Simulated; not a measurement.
## 2H-MoS2 3 layers, 2H (AA'): gap against applied field, fitted and tested on a withheld row

System: 2H-MoS2 3 layers, 2H (AA'), 6 S and 3 Mo in the cell. Cell as run: a = 3.122, b = 3.122, c = 33.175 Å, angles 90.0, 90.0, 120.0°, 9 atoms. From the study “3-layer 2H-MoS2 (2H stacking) in a perpendicular field”.

Method: plane-wave DFT, LDA, built-in PAW (set soft_1); response to a field along the normal, atoms held; PAW set soft_1. The program's warnings: xc potential rough in thin density. Semilocal functionals give gaps that are too small, and excitons are not included. The field series itself is without spin-orbit coupling.

The smaller of the gaps on the path and on the k-mesh, counted as 0 under 0.03 eV.

Results; the value marked ? is withheld:

| applied field (V/Å) | gap (eV) |
| --- | --- |
| -0.2 | 0.8945 |
| -0.1 | 0.9398 |
| 0 | 0.9556 |
| 0.1 | ? |
| 0.2 | 0.8945 |
| 0.35 | 0.7832 |

Q: Choose a law, fit it, and give the withheld gap (applied field = 0.1 V/Å).

**Law.** A field shifts band edges to first order where they sit on different layers and to second order through mixing, so the gap is fitted as a parabola in the field. In symbols, E_g = c0 + c1 F + c2 F², with gap in eV.

**Fit.** Least squares on 5 rows gives c0 = 0.953427, c1 = 0.004958 and c2 = -1.41541.

| applied field (V/Å) | computed | fit | computed − fit |
| --- | --- | --- | --- |
| -0.2 | 0.8945 | 0.89582 | -0.00132 |
| -0.1 | 0.9398 | 0.93878 | 0.00102 |
| 0 | 0.9556 | 0.95343 | 0.00217 |
| 0.2 | 0.8945 | 0.89780 | -0.00330 |
| 0.35 | 0.7832 | 0.78177 | 0.00143 |

The linear term is 0.00496 eV per V/Å and the quadratic one -1.42 eV per (V/Å)².

**Prediction.** At applied field = 0.1 V/Å the law predicts 0.93977 eV. The computed value is 0.9398 eV, within one unit of its last digit of the prediction. The row lies between fitted rows, so this is an interpolation. The miss is of the size of the rounding of the printed values.

Wall times in the study that this comes from, which may hold more runs than are used here (LDA, MoS2, 9 atoms, k-mesh 18×18×1, cutoff 420 eV), all on 4 threads of Arm Neoverse V2, shared host:

| run | runs | wall time |
| --- | --- | --- |
| SCF, bands and DOS | 2 | 38 to 39 s each |
| SCF and bands | 4 | 26 to 27 s each |

[Hosts, paths, dates, database ids (printed as entryN), source tags and the programs' standing remarks are cut or masked in the printed files.]

[Maps of the electrostatic potential energy from the program leave out the sawtooth potential of an applied field or a dipole correction, so their vacuum need not be flat; planar profiles and work functions include it.]
